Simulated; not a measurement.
# Simulated STM of Cu(110)-(2x1)-Sb surface alloy, part 3 of 3

What would an STM show on Cu(110)-(2x1)-Sb surface alloy at several biases?

Plane-wave DFT, PBEsol, built-in PAW (the session's first sound run).

So far, work function, upper face (eV): step 2 (relaxing the slab) 4.52.

### Step 3. Band densities for the images (continued)

Level of this step: plane-wave DFT, PBEsol, built-in PAW; Tersoff-Hamann images.

Band density in the cb plane at fractional x = 0.000, with atoms of Cu and Sb within 0.2 Å of it.

Ten steps, logarithmic in the rise over the least value, from '0' (0.00 × 1e-1 Å⁻³) to '9' (9.61 × 1e-1 Å⁻³), each cell a mean:
```
00012346862124785312588532100000000000000000
00011233421112343211344221100000000000000000
00001222211111111111222222100000000000000000
00001222211111111111222232210000000000000000
00001222321111232112232233321000000000000000
00011235641113574212322234321000000000000000
00011347962125897213323434421000000000000000
00011236751124786212323324321000000000000000
00001223421112343112332233321000000000000000
00001222221111121111222333210000000000000000
00001222211111111111222222110000000000000000
00011222321111232111233221100000000000000000
00012335642113664212476422100000000000000000
00012358973125997312699632100000000000000000
```
Columns run along c (16.0 Å, from fractional 0.25 to 0.96 of the cell), rows up along b (5.1 Å). Atoms in or near the plane, at fractional coordinates: Cu at (0.38, 0.00), Cu at (0.38, 0.50), Cu at (0.49, 0.00), Cu at (0.49, 0.50), Cu at (0.60, 0.00), Sb at (0.62, 0.50).

By hand: a state at energy E under a flat barrier decays with κ = 0.512 √(barrier in eV) Å⁻¹. For the window at +0.1 V the mean barrier is 4.54 − (+0.05) = 4.49 eV, so κ = 1.09 Å⁻¹ for states at the zone centre; the fit gives 1.14 Å⁻¹. It is larger, as for states with momentum along the surface, which decay faster.

Over the biases and setpoints the corrugation runs from 0.33 to 1.1 Å.

### Step 4. A changed input

A run with a changed input: it repeats the earlier run that gave the images with kpoints.mp_grid.grid from [16, 12, 1] to [4, 3, 1]; its output block differs too.

File input.yaml:

```yaml
crystal:
  lattice:
    - [3.61, 0.0, 0.0]
    - [0.0, 5.1053109602, 0.0]
    - [0.0, 0.0, 22.5173109602]
  atoms:
    - { symbol: Cu, position: [0.0, 0.0, 0.3774873481] }
    - { symbol: Cu, position: [0.0, 0.5, 0.3774873481] }
    - { symbol: Cu, position: [0.5, 0.25, 0.4341694156] }
    - { symbol: Cu, position: [0.5, 0.75, 0.4341694156] }
    - { symbol: Cu, position: [0.0, 0.0, 0.487923259] }
    - { symbol: Cu, position: [0.0, 0.5, 0.4895008556] }
    - { symbol: Cu, position: [0.5, 0.2504913216, 0.5453479311] }
    - { symbol: Cu, position: [0.5, 0.7495086784, 0.5453479311] }
    - { symbol: Cu, position: [0.0, 0.0, 0.5971836042] }
    - { symbol: Sb, position: [0.0, 0.5, 0.6172063726] }
kpoints:
  mp_grid: { grid: [4, 3, 1] }
hamiltonian:
  xc: pbesol
scf:
  occupations: { method: fermi_dirac, width: 0.05 }
  convergence: { dr2_threshold: 1.0e-09 }
  n_extra_bands: 22
efield:
  axis: 3
  dipole_correction: true
  ramp_position: 0.97
  ramp_width: 0.06
output:
  band_densities: [{ e_range: [-0.5, 0] }, { e_range: [0, 0.5] }]
  write_potential: true
  write_density: true
  volumetric_format: npy
```

Launch:

```console
> dft run input.yaml --threads 4 --pin off --max-ram 6144MiB --backend cpu --events-out ev --progress --plain --runs-dir out
```

Numbers of over 12 decimals in the logs are rounded to 6 here.

The program printed:

```text
[...]
Crystal: 10 atoms, lattice volume = 414.998 Å³
Basis set: ecut = 420 eV, 8079 PW (Γ)
Bands: 115, of which v1, the nominal top of the filled ones, is band 93 counted from 1 (92 counted from 0)
Symmetry: 4 space group operations
[...]
k-points: 6 of 12
[...]
SCF iter   1: F=—  HF=-65703.989217 eV  |F-HF|=—  |Δ(HF+E_count)|=         —  Δρ=1.14e-2  dr2=7.11e-1  ethr=1.77e-3  p=-0.007 e·Å  D=-2.85e-3 V/Å  ΔV_dip=0.06 eV  dr2_dipole=6.51e-2  V_vac-E_F(+/−)=4.46/4.39 eV  ⟨swp⟩=8.2  Hψ=3086  notcnv=0  defer=47
[...]
SCF iter  16: F=-65703.914273 eV  HF=-65703.914273 eV  |F-HF|=5.82e-9  |Δ(HF+E_count)|=   9.02e-9  Δρ=4.06e-7  dr2=9.40e-10  ethr=1.00e-12  p=-0.006 e·Å  D=-2.41e-3 V/Å  ΔV_dip=0.05 eV  dr2_dipole=1.01e-11  V_vac-E_F(+/−)=4.69/4.63 eV  ⟨swp⟩=19.8  Hψ=3173  notcnv=0
SCF 1 converged in 16 iterations: F = -65703.914273 eV  dr2 = 9.40e-10
[...]
SCF converged after 16 iterations
Free energy (F): -65703.914273 eV
[...]
Internal energy: -65703.872030 eV  (E = F + TS)
E sigma→0 (E₀):  -65703.893151 eV
Entropy (-TS):   -0.042243 eV (-4.224 meV/atom)
Fermi energy:    1.821242 eV
Dipole field:    D = -0.002407 V/Å  (p = -0.005520 e·Å, saw-weighted, corrected)
Work function:   Φ+ = 4.6874 eV   Φ− = 4.6332 eV
[...]
--- Band table (eV; the first three rows and the last of 6) ---
  k-point 0: bands = [... 89 lower, 0.7299, 0.9807, 1.2085, 1.8486, 2.1322, 3.0596, 3.2263, 3.5939, ... 18 higher]
  k-point 1: bands = [... 89 lower, 0.3536, 0.3767, 1.0184, 1.6962, 3.3935, 3.9223, 4.5040, 4.8053, ... 18 higher]
  k-point 2: bands = [... 89 lower, 0.6814, 0.8796, 1.3147, 1.3831, 2.3169, 2.4127, 2.7976, 4.0388, ... 18 higher]
  k-point 5: bands = [... 89 lower, 0.7345, 0.8173, 0.9914, 1.2661, 1.7392, 2.1812, 2.7031, 3.3986, ... 18 higher]
--- Band densities, each state counted as filled ---
  window                                       electrons  max residual (eV)  cut levels
  e_range: [-0.5, 0]                            1.666667             9.1e-7           0
  e_range: [0, 0.5]                             1.166667             1.6e-5           0
```

The job ended after 10 s (4 threads of AMD EPYC 7B13 (Zen 3), shared host; peak memory 1.3 GiB).

```tsv
quantity	this run	earlier run	difference
work function, upper face (eV)	4.687	4.542	0.15
work function, lower face (eV)	4.633	4.610	0.023
dipole along the normal (e·Å)	-0.005520	0.006953	-0.012
decay constant at -0.5 V (Å⁻¹)	1.200	1.191	0.0092
corrugation at -0.5 V, setpoint from 3 Å (Å)	1.144	0.9315	0.21
decay constant at +0.5 V (Å⁻¹)	1.208	1.156	0.053
corrugation at +0.5 V, setpoint from 3 Å (Å)	0.9167	0.8505	0.066
```

What moves beyond 0.01 in its unit (for the dipole 0.5 % and 5e-5 e·Å, for corrugations under 0.1 Å a tenth of their size): dipole along the normal (-0.0125 e·Å), corrugation at -0.5 V, setpoint from 3 Å (+0.213 Å), work function, upper face (+0.146 eV), corrugation at +0.5 V, setpoint from 3 Å (+0.0662 Å) and decay constant at +0.5 V (+0.0526 Å⁻¹), among others.

The change shows in the results, which are not taken further.

### Step 5. Varying the input

Another changed input: it repeats the earlier run that gave the images with total_charge to 1, scf.convergence.dr2_threshold from 1e-09 to 1e-08 and scf.algorithm to direct_min; its output block differs too.

Changes to input.yaml since step 4:

```diff
@@ -17,3 +17,3 @@
 kpoints:
-  mp_grid: { grid: [4, 3, 1] }
+  mp_grid: { grid: [16, 12, 1] }
 hamiltonian:
@@ -22,4 +22,5 @@
   occupations: { method: fermi_dirac, width: 0.05 }
-  convergence: { dr2_threshold: 1.0e-09 }
+  convergence: { dr2_threshold: 1.0e-08 }
   n_extra_bands: 22
+  algorithm: direct_min
 efield:
@@ -34 +35,2 @@
   volumetric_format: npy
+total_charge: 1
```

The program printed:

```text
Error: efield: with total_charge ≠ 0 without external_charges — the saw-weighted dipole of a charged cell depends on the ramp position (the isolated-slab reference a dipole correction restores does not exist for a charged slab), so the field energy is ill-defined under the jellium convention; neutralise the cell or drop the efield: block, which crystal.periodic lets a charged slab do
```

It took 0.03 s on 4 threads; peak memory 0.04 GiB.

The program refused the input before any cycle.

The program's message: “Error: efield: with total_charge ≠ 0 without external_charges — the saw-weighted dipole of a charged cell depends on the ramp position (the isolated-slab reference a dipole correction restores does no …”

### Step 6. Results

| Item | Value |
| --- | --- |
| work function | 4.54 eV |
| filled states, sample bias -0.1 V, setpoint the mean density at 3 Å | corrugation 1.1 Å, highest over Sb |
| filled states, sample bias -0.1 V, setpoint the mean density at 5 Å | corrugation 0.67 Å, highest over Sb |
| filled states, sample bias -0.5 V, setpoint the mean density at 3 Å | corrugation 0.93 Å, highest over Sb |
| filled states, sample bias -0.5 V, setpoint the mean density at 5 Å | corrugation 0.42 Å, highest over Sb |
| filled states, sample bias -1 V, setpoint the mean density at 3 Å | corrugation 0.87 Å, highest over Sb |
| filled states, sample bias -1 V, setpoint the mean density at 5 Å | corrugation 0.40 Å, highest over Sb |
| empty states, sample bias +0.1 V, setpoint the mean density at 3 Å | corrugation 0.75 Å, highest over Sb |
| empty states, sample bias +0.1 V, setpoint the mean density at 5 Å | corrugation 0.33 Å, highest over Sb |
| empty states, sample bias +0.5 V, setpoint the mean density at 3 Å | corrugation 0.85 Å, highest over Sb |
| empty states, sample bias +0.5 V, setpoint the mean density at 5 Å | corrugation 0.43 Å, highest over Sb |
| empty states, sample bias +1 V, setpoint the mean density at 3 Å | corrugation 0.78 Å, highest over Sb |
| empty states, sample bias +1 V, setpoint the mean density at 5 Å | corrugation 0.38 Å, highest over Sb |

**Reading.** The bright spots lie over Sb in the filled states and over Sb in the empty states, with corrugations from 0.33 to 1.1 Å. Between 3 and 5 Å the density falls as exp(−2κz) with κ from 1.14 to 1.21 Å⁻¹, so the current drops by a factor of 9.7 to 11 per ångström. Windows of 0.1 eV or less hold few states of the mesh, so their images are sensitive to sampling. The Tersoff-Hamann model takes an s-wave tip and leaves out forces between tip and sample. The in-plane cell was held at the value typed in, not relaxed. Spin-orbit coupling is left out, which matters for the bands of elements this heavy.

[Logs are printed without paths, hosts, clocks, repeated set-up lines and the standing remarks that a program may print on its own settings, such as how far it seeks lower states.]

[Hosts, paths, dates, database ids (printed as entryN), source tags and the programs' standing remarks are cut or masked in the printed files.]
